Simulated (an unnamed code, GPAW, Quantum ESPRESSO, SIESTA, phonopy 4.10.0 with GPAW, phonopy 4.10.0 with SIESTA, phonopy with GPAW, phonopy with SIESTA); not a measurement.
# PbO2 (P-3m1): zone-centre modes from displaced atoms, part 2 of 2

Is this structure of PbO2 (P-3m1) stable at the zone centre, and do the programs agree?

GPAW 26.7.0; DFT LDA, scalar-relativistic, plane waves, GPAW PAW setups (first level; the others are named where they enter).

So far, highest optical zone-centre mode (no LO-TO term) (cm⁻¹): step 6 (force constants by phonopy, GPAW LDA (own cell)) 440.

**8. Displaced cells, SIESTA LDA TZP (own cell)**

Level of this step: DFT LDA, numerical atomic orbitals (TZP), PseudoDojo norm-conserving pseudopotentials converted to PSML (SIESTA).

In this tall cell the chosen directions point almost along c, so the in-plane shifts are only some thousandths of an Å and the in-plane and shear modes carry more noise.

File forces.py:

```python
import os
import numpy as np
from ase.io import read, write
from ase.units import Rydberg
from ase.calculators.siesta import Siesta
from ase.calculators.siesta.parameters import Species
from glob import glob

def calculator(label):
    return Siesta(label='siesta', directory=label, command='mpirun -n 2 siesta < PREFIX.fdf > PREFIX.out', xc='PW92', basis_set='TZP',
                  energy_shift=0.005 * Rydberg, mesh_cutoff=800 * Rydberg, spin='non-polarized', pseudo_path=os.path.abspath('pseudo'), symlink_pseudos=True,
                  species=[Species(symbol=e, basis_set='TZP', pseudopotential=e + '.psml') for e in ['Pb', 'O']],
                  fdf_arguments={'kgrid.MonkhorstPack': ['9 0 0 0.0', '0 9 0 0.0', '0 0 1 0.0'], 'SCF.DM.Tolerance': 1e-6, 'MaxSCFIterations': 200, 'SCF.MustConverge': True,
                                 'ElectronicTemperature': '0.01 eV', 'SCF.Mixer.Weight': 0.2, 'SCF.Mixer.History': 8, 'Diag.ParallelOverK': True,
                                 'Grid.CellSampling': ['0.5 0.5 0.0', '0.5 0.0 0.5', '0.0 0.5 0.5']})

forces = []
for name in sorted(glob('POSCAR-*')):
    atoms = read(name, format='vasp')
    atoms.calc = calculator(name.replace('POSCAR', 'disp'))
    forces.append(atoms.get_forces())
    print(name, 'energy', round(atoms.get_potential_energy(), 6), 'eV  largest force', round(float(abs(forces[-1]).max()), 5), 'eV/A', flush=True)
np.save('forces.npy', np.array(forces))
```

File POSCAR:

```
Pb O 
 1.0000000000000000
     3.3630243130802295    0.0000000000000000    0.0000000000000000
    -1.6815121815401146    2.9124644742384329    0.0000000000000000
     0.0000000000000000    0.0000000000000000   20.0000000000000000
 Pb  O  
   1   2
Direct
  0.0000000000000000  0.0000000000000000  0.5000000000000000
  0.3333333333333333  0.6666666666666666  0.5527338000000001
  0.6666666666666665  0.3333333333333333  0.4472662000000000
```

File displace.py:

```python
import phonopy
from phonopy.interface.calculator import read_crystal_structure, write_supercells_with_displacements

cell, info = read_crystal_structure('POSCAR', interface_mode='vasp')
ph = phonopy.Phonopy(cell, supercell_matrix=[1, 1, 1], primitive_matrix='P')
ph.generate_displacements(distance=0.02)
write_supercells_with_displacements('vasp', ph.supercell, ph.supercells_with_displacements)
ph.save('phonopy_disp.yaml')
print(len(ph.supercells_with_displacements), 'displaced supercells of', len(ph.supercell), 'atoms')
```

On the command line:

```bash
$ python displace.py
$ python forces.py
```

Output:

```text
POSCAR-001 energy -2806.821809 eV  largest force 0.39648 eV/A
POSCAR-002 energy -2806.823681 eV  largest force 0.208 eV/A
POSCAR-003 energy -2806.823759 eV  largest force 0.20499 eV/A
```

Numbers from this step:

```yaml
net_force_left_over_by_displaced_cell: 1.20e-4, 0.00252, 1.40e-4 eV/Å
```

The largest force components lie between 0.20 and 0.40 eV/Å.

**9. From forces to phonons, SIESTA LDA TZP (own cell)**

File phonons.py:

```python
import numpy as np
import phonopy

ph = phonopy.load('phonopy_disp.yaml', produce_fc=False, is_nac=False)
f = np.load('forces.npy')
ph.forces = f - f.mean(axis=1, keepdims=True)
ph.produce_force_constants()
ph.symmetrize_force_constants()
ph.run_qpoints([[0, 0, 0]])
print('THz', np.round(ph.qpoints.frequencies[0], 3))
ph.set_irreps([0, 0, 0], degeneracy_tolerance=0.05)
ph.show_irreps()
```

On the command line:

```bash
$ python phonons.py
```

Output:

```text
THz [-0.     0.     0.    10.475 10.475 11.242 11.242 12.855 13.32 ]

-------------------------------
  Irreducible representations
-------------------------------
q-point: [0. 0. 0.]
Point group: -3m
Point group at q-point: -3m

Original rotation matrices:

     1         2         3         4         5         6
 --------  --------  --------  --------  --------  --------
  1  0  0  -1  0  0   0 -1  0   0  1  0  -1  1  0   1 -1  0
  0  1  0   0 -1  0   1 -1  0  -1  1  0  -1  0  0   1  0  0
  0  0  1   0  0 -1   0  0  1   0  0 -1   0  0  1   0  0 -1

     7         8         9        10        11        12
 --------  --------  --------  --------  --------  --------
  0  1  0   0 -1  0   1 -1  0  -1  1  0  -1  0  0   1  0  0
  1  0  0  -1  0  0   0 -1  0   0  1  0  -1  1  0   1 -1  0
  0  0 -1   0  0  1   0  0 -1   0  0  1   0  0 -1   0  0  1

Transformation matrix:

 1.000 -0.000  0.000
 0.000  1.000  0.000
 0.000  0.000  1.000

Rotation matrices after transformation matrix:

     E         i        C3        S6        C3        S6
 --------  --------  --------  --------  --------  --------
  1  0  0  -1  0  0   0 -1  0   0  1  0  -1  1  0   1 -1  0
  0  1  0   0 -1  0   1 -1  0  -1  1  0  -1  0  0   1  0  0
  0  0  1   0  0 -1   0  0  1   0  0 -1   0  0  1   0  0 -1

    C2'       sgd       C2'       sgd       C2'       sgd
 --------  --------  --------  --------  --------  --------
  0  1  0   0 -1  0   1 -1  0  -1  1  0  -1  0  0   1  0  0
  1  0  0  -1  0  0   0 -1  0   0  1  0  -1  1  0   1 -1  0
  0  0 -1   0  0  1   0  0 -1   0  0  1   0  0 -1   0  0  1

Character table:

  1 (  -0.000): Not found. Try adjusting tolerance value in IRREPS.
    ( 3,   0.0) ( 3, 180.0) ( 0,   0.0) ( 0,   0.0) ( 0,   0.0) ( 0,   0.0)
    ( 1, 180.0) ( 1,   0.0) ( 1, 180.0) ( 1,   0.0) ( 1, 180.0) ( 1,   0.0)

  4 (  10.475): Eu
    ( 2,   0.0) ( 2, 180.0) ( 1, 180.0) ( 1,   0.0) ( 1, 180.0) ( 1,   0.0)
    ( 0,   0.0) ( 0,   0.0) ( 0,   0.0) ( 0,   0.0) ( 0,   0.0) ( 0,   0.0)

  6 (  11.242): Eg
    ( 2,   0.0) ( 2,   0.0) ( 1, 180.0) ( 1, 180.0) ( 1, 180.0) ( 1, 180.0)
    ( 0,   0.0) ( 0,   0.0) ( 0,   0.0) ( 0,   0.0) ( 0,   0.0) ( 0,   0.0)

  8 (  12.855): A1g
    ( 1,   0.0) ( 1,   0.0) ( 1,   0.0) ( 1,   0.0) ( 1,   0.0) ( 1,   0.0)
    ( 1,   0.0) ( 1,   0.0) ( 1,   0.0) ( 1,   0.0) ( 1,   0.0) ( 1,   0.0)

  9 (  13.320): A2u
    ( 1,   0.0) ( 1, 180.0) ( 1,   0.0) ( 1, 180.0) ( 1,   0.0) ( 1, 180.0)
    ( 1, 180.0) ( 1,   0.0) ( 1, 180.0) ( 1,   0.0) ( 1, 180.0) ( 1,   0.0)
```

Numbers from this step:

```
highest optical zone-centre mode (no LO-TO term) : 444.3 cm⁻¹
lowest optical zone-centre mode                  : 349.4 cm⁻¹
```

No LO-TO term; unit eigenvectors of the mass-weighted matrix. Modes at Γ, with each element's share of the kinetic energy:

```
mode  frequency (cm⁻¹)  Pb %  O %
   1               0.0    87   13
   2               0.0    87   13
   3               0.0    87   13
   4             349.4    13   87
   5             349.4    13   87
   6             375.0     0  100
   7             375.0     0  100
   8             428.8     0  100
   9             444.3    13   87
```

The highest optical mode goes from 440 cm⁻¹ in the first level to 444 cm⁻¹, in a cell 1.9 % larger.

**10. Side by side: GPAW LDA 650 (own cell) and SIESTA LDA TZP (own cell)**

Modes are matched by rank at each shared wavevector, so modes of unlike symmetry can be paired where their order differs.

Worked out from the results:

```yaml
root_mean_square_difference: 5.76 cm⁻¹
largest_difference: 7.98 cm⁻¹
```

Mode numbers are those of the first run; the acoustic modes at Γ are left out. Frequencies side by side, by row:

```
q (reciprocal lattice)  mode  GPAW LDA 650 (own cell) (cm⁻¹)  SIESTA LDA TZP (own cell) (cm⁻¹)
                 0 0 0     4                           341.4                             349.4
                 0 0 0     5                           341.4                             349.4
                 0 0 0     6                           372.7                               375
                 0 0 0     7                           372.7                               375
                 0 0 0     8                           435.5                             428.8
                 0 0 0     9                           440.3                             444.3
```

The largest difference on the solved modes is 8.0 cm⁻¹, 1.8 % of the first level's highest frequency, between 341 and 349 cm⁻¹ as paired by rank.

**11. Relaxing the atoms, GPAW LDA dzp**

The cell is kept, and the atoms are brought to rest at this level, so that the force constants belong to its own geometry. Atomic orbitals (dzp) on a grid make a smaller and less complete basis than plane waves.

This step: DFT LDA, scalar-relativistic, numerical atomic orbitals (dzp), GPAW PAW setups (GPAW 26.7.0).

File relax.py:

```python
import os
import numpy as np
from ase.io import read, write
from gpaw import GPAW, FermiDirac
from ase.constraints import FixSymmetry
from ase.optimize import BFGS

def calculator(label):
    return GPAW(mode='lcao', basis='dzp', h=0.14, xc='LDA', kpts={'size': (9, 9, 1), 'gamma': True},
                occupations=FermiDirac(0.01), convergence={'density': 1e-7}, maxiter=200, txt=label + '.txt')

atoms = read('POSCAR')
atoms.set_constraint(FixSymmetry(atoms, symprec=1e-3))
atoms.calc = calculator('relax')
opt = BFGS(atoms, trajectory='relax.traj')
if not opt.run(fmax=0.002, steps=80):
    raise RuntimeError('relaxation not converged')
print('cell', atoms.cell.cellpar().round(4), 'volume per atom', round(atoms.get_volume() / len(atoms), 4))
```

File POSCAR:

```
Pb O 
 1.0000000000000000
     3.3314986960308133    0.0000000000000000    0.0000000000000000
    -1.6657493730154067    2.8851624890036591    0.0000000000000000
     0.0000000000000000    0.0000000000000000   20.0000000000000000
 Pb  O  
   1   2
Direct
  0.0000000000000000  0.0000000000000000  0.5000000000000000
  0.3333333333333333  0.6666666666666665  0.5516402000000000
  0.6666666666666666  0.3333333333333333  0.4483598000000000
```

On the command line:

```bash
$ mpirun -n 2 gpaw python relax.py
```

Output:

```text
[clock times left out]
Step          Energy          fmax
BFGS:    0      -16.780998        0.426636
BFGS:    1      -16.785768        0.358655
BFGS:    2      -16.796273        0.038787
BFGS:    3      -16.796438        0.012891
BFGS:    4      -16.796454        0.003161
BFGS:    5      -16.796455        0.000248
cell [  3.3315   3.3315  20.      90.      90.     120.    ] volume per atom 64.0794
cell [  3.3315   3.3315  20.      90.      90.     120.    ] volume per atom 64.0794
```

Step by step:

```
step  energy less that of the first step (eV)  largest force (eV/Å)
   1                                   0.0000                0.4266
   2                                  -0.0048                0.3587
   3                                  -0.0153                0.0388
   4                                  -0.0154                0.0129
   5                                  -0.0155                0.0032
   6                                  -0.0155                0.0002
```

The atoms that moved most (Å):

```
atom     dx     dy      dz  length
  O2  0.000  0.000   0.034   0.034
  O3  0.000  0.000  -0.034   0.034
```

Final coordinates:

```cif
data_structure
_symmetry_space_group_name_H-M 'P 1'
_symmetry_Int_Tables_number 1
_cell_length_a 3.3315
_cell_length_b 3.3315
_cell_length_c 20.0000
_cell_angle_alpha 90.000
_cell_angle_beta 90.000
_cell_angle_gamma 120.000
_cell_volume 192.24
loop_
_atom_site_label
_atom_site_type_symbol
_atom_site_fract_x
_atom_site_fract_y
_atom_site_fract_z
_atom_site_occupancy
Pb1 Pb 0.00000 0.00000 0.50000 1
O2 O 0.33333 0.66667 0.55333 1
O3 O 0.66667 0.33333 0.44667 1
```

Numbers from this step:

| Property | Result |
| --- | --- |
| area per atom | 3.204 Å² |

The free energy falls by 5.2 meV an atom, and the optimiser's largest gradient ends at 2.5e-4 eV/Å.

**12. Displaced cells, GPAW LDA dzp**

In this tall cell the chosen directions point almost along c, so the in-plane shifts are only some thousandths of an Å and the in-plane and shear modes carry more noise.

File forces.py:

```python
import os
import numpy as np
from ase.io import read, write
from gpaw import GPAW, FermiDirac
from glob import glob
from ase.parallel import parprint, world

def calculator(label):
    return GPAW(mode='lcao', basis='dzp', h=0.14, xc='LDA', kpts={'size': (9, 9, 1), 'gamma': True},
                occupations=FermiDirac(0.01), convergence={'density': 1e-7}, maxiter=200, txt=label + '.txt')

forces = []
for name in sorted(glob('POSCAR-*')):
    atoms = read(name, format='vasp')
    atoms.calc = calculator(name.replace('POSCAR', 'disp'))
    forces.append(atoms.get_forces())
    parprint(name, 'energy', round(atoms.get_potential_energy(), 6), 'eV  largest force', round(float(abs(forces[-1]).max()), 5), 'eV/A', flush=True)
if world.rank == 0:
    np.save('forces.npy', np.array(forces))
```

File POSCAR:

```
Pb O 
 1.0000000000000000
     3.3314986960308137    0.0000000000000000    0.0000000000000000
    -1.6657493230154066    2.8851625178711728    0.0000000000000000
     0.0000000000000000    0.0000000000000000   20.0000000000000000
 Pb  O  
   1   2
Direct
  0.0000000000000000  0.0000000000000000  0.5000000000000000
  0.3333333333333333  0.6666666666666666  0.5533331000000000
  0.6666666666666666  0.3333333333333333  0.4466669000000000
```

displace.py is that of step 8.

On the command line:

```bash
$ python displace.py
$ mpirun -n 2 gpaw python forces.py
```

Output:

```text
POSCAR-001 energy -16.792141 eV  largest force 0.41929 eV/A
POSCAR-002 energy -16.794941 eV  largest force 0.20451 eV/A
POSCAR-003 energy -16.793658 eV  largest force 0.26456 eV/A
```

Numbers from this step:

```yaml
net_force_left_over_by_displaced_cell: 0.00899, 0.07004, 0.05005 eV/Å
```

The largest force components lie between 0.20 and 0.42 eV/Å. The forces don't sum to zero: up to 0.070 eV/Å is left over, a ripple of the grid that the frequencies inherit.

**13. From forces to phonons, GPAW LDA dzp**

phonons.py is that of step 9.

On the command line:

```bash
$ python phonons.py
```

Output:

```text
THz [ 0.     0.     0.     8.977  8.977 10.458 10.458 12.824 13.571]

-------------------------------
  Irreducible representations
-------------------------------
q-point: [0. 0. 0.]
Point group: -3m
Point group at q-point: -3m

Original rotation matrices:

     1         2         3         4         5         6
 --------  --------  --------  --------  --------  --------
  1  0  0  -1  0  0   0 -1  0   0  1  0  -1  1  0   1 -1  0
  0  1  0   0 -1  0   1 -1  0  -1  1  0  -1  0  0   1  0  0
  0  0  1   0  0 -1   0  0  1   0  0 -1   0  0  1   0  0 -1

     7         8         9        10        11        12
 --------  --------  --------  --------  --------  --------
[...]
Transformation matrix:

 1.000  0.000  0.000
 0.000  1.000  0.000
 0.000  0.000  1.000

Rotation matrices after transformation matrix:

     E         i        C3        S6        C3        S6
 --------  --------  --------  --------  --------  --------
[...]
C2'       sgd       C2'       sgd       C2'       sgd
 --------  --------  --------  --------  --------  --------
[...]
1  0  0  -1  0  0   0 -1  0   0  1  0  -1  1  0   1 -1  0
  0  0 -1   0  0  1   0  0 -1   0  0  1   0  0 -1   0  0  1

Character table:

  1 (  -0.000): Not found. Try adjusting tolerance value in IRREPS.
    ( 3,   0.0) ( 3, 180.0) ( 0,   0.0) ( 0,   0.0) ( 0,   0.0) ( 0,   0.0)
    ( 1, 180.0) ( 1,   0.0) ( 1, 180.0) ( 1,   0.0) ( 1, 180.0) ( 1,   0.0)

  4 (   8.977): Eg
    ( 2,   0.0) ( 2,   0.0) ( 1, 180.0) ( 1, 180.0) ( 1, 180.0) ( 1, 180.0)
[...]
6 (  10.458): Eu
[...]
8 (  12.824): A1g
[...]
9 (  13.571): A2u
    ( 1,   0.0) ( 1, 180.0) ( 1,   0.0) ( 1, 180.0) ( 1,   0.0) ( 1, 180.0)
    ( 1, 180.0) ( 1,   0.0) ( 1, 180.0) ( 1,   0.0) ( 1, 180.0) ( 1,   0.0)
```

Numbers from this step:

```
highest optical zone-centre mode (no LO-TO term) : 452.7 cm⁻¹
lowest optical zone-centre mode                  : 299.4 cm⁻¹
```

No LO-TO term; unit eigenvectors of the mass-weighted matrix. The modes at Γ (shares of kinetic energy by element, %):

```
mode  frequency (cm⁻¹)  Pb %  O %
   1               0.0    87   13
   2               0.0    87   13
   3               0.0    87   13
   4             299.4     0  100
   5             299.4     0  100
   6             348.9    13   87
   7             348.9    13   87
   8             427.8     0  100
   9             452.7    13   87
```

Displacements in mode 5 (299.4 cm⁻¹), the largest set to 1:
```
Pb1  0.00  0.00  0.00
O2  -0.44 -1.00  0.00
O3   0.44  1.00  0.00
```

Displacements in mode 9 (452.7 cm⁻¹), the largest set to 1:
```
Pb1  0.00  0.00 -0.15
O2   0.00  0.00  1.00
O3   0.00  0.00  1.00
```

The highest optical mode goes from 440 cm⁻¹ in the first level to 453 cm⁻¹ in the same cell.

**14. Side by side: GPAW LDA 650 (own cell) and GPAW LDA dzp**

Modes are paired by rank here, not by symmetry.

Numbers from this step:

| Quantity | Value |
| --- | --- |
| root-mean-square difference | 28.5 cm⁻¹ |
| largest difference | 41.97 cm⁻¹ |

Mode numbers are those of the first run; the acoustic modes at Γ are left out. Frequencies side by side, by row:

```
q (reciprocal lattice)  mode  GPAW LDA 650 (own cell) (cm⁻¹)  GPAW LDA dzp (cm⁻¹)
                 0 0 0     4                           341.4                299.4
                 0 0 0     5                           341.4                299.4
                 0 0 0     6                           372.7                348.9
                 0 0 0     7                           372.7                348.9
                 0 0 0     8                           435.5                427.8
                 0 0 0     9                           440.3                452.7
```

The largest difference on the solved modes is 42.0 cm⁻¹, 9.5 % of the first level's highest frequency, between 341 and 299 cm⁻¹ as paired by rank.

**15. All levels side by side**

Results are set side by side.

Optical modes at the zone centre, no LO-TO term. Levels:

```
                    level  volume (Å³/atom)  highest (cm⁻¹)  median (cm⁻¹)  lowest optical (cm⁻¹)  imaginary modes
  GPAW LDA 650 (own cell)             64.08           440.3          372.7                  341.4                0
SIESTA LDA TZP (own cell)              65.3           444.3            375                  349.4                0
             GPAW LDA dzp             64.08           452.7          348.9                  299.4                0
```

The highest mode spans 440.3 to 452.7 cm⁻¹ over the rows.

**16. Results**

```
space group after relaxation                                   : P-3m1
highest and lowest optical mode, GPAW LDA 650 (own cell)       : 440 and 341 cm⁻¹
highest and lowest optical mode, SIESTA LDA TZP (own cell)     : 444 and 349 cm⁻¹
highest and lowest optical mode, GPAW LDA dzp                  : 453 and 299 cm⁻¹
highest optical zone-centre mode (no LO-TO term) (first level) : 440.3 cm⁻¹
```

**Reading.** With GPAW LDA the optical modes of PbO2 at the zone centre run from 341 to 440 cm⁻¹, so it is stable at Γ. In the first level's cell, GPAW LDA dzp misses GPAW LDA 650 by 6.5 % of its highest frequency (root mean square). Each in its own relaxed cell, SIESTA LDA TZP misses GPAW LDA 650 by 1.3 % of its highest frequency (root mean square). SIESTA LDA TZP (own cell) and GPAW LDA dzp stand 7.4 % apart by the same measure. The forces of GPAW LDA dzp don't sum to zero, a ripple of the grid, which takes part in the differences above. Where modes are paired by rank, a crossing of modes can hide larger changes than these shares show. No phonons were obtained from Quantum ESPRESSO LDA. No row of the table has an imaginary mode at the zone centre; other wavevectors were not solved. These are harmonic frequencies at zero temperature: anharmonic shifts and linewidths and thermal expansion are left out. Spin-orbit coupling is left out, which can matter for the heavy elements here. The sheet is repeated along c with vacuum between and no cut of the Coulomb interaction. The unnamed code's run uses PAW files made for PBE under another functional. The sheet was typed on a prototype.

[Host names and launcher messages were left out of these logs when they were recorded.]

[Logs are printed without paths, hosts, clocks, repeated set-up lines and the standing remarks that a program may print on its own settings, such as how far it seeks lower states.]

[Hosts, paths, dates, database ids (printed as entryN), source tags and the programs' standing remarks are cut or masked in the printed files.]

[This study's Quantum ESPRESSO runs used version 7.5.]
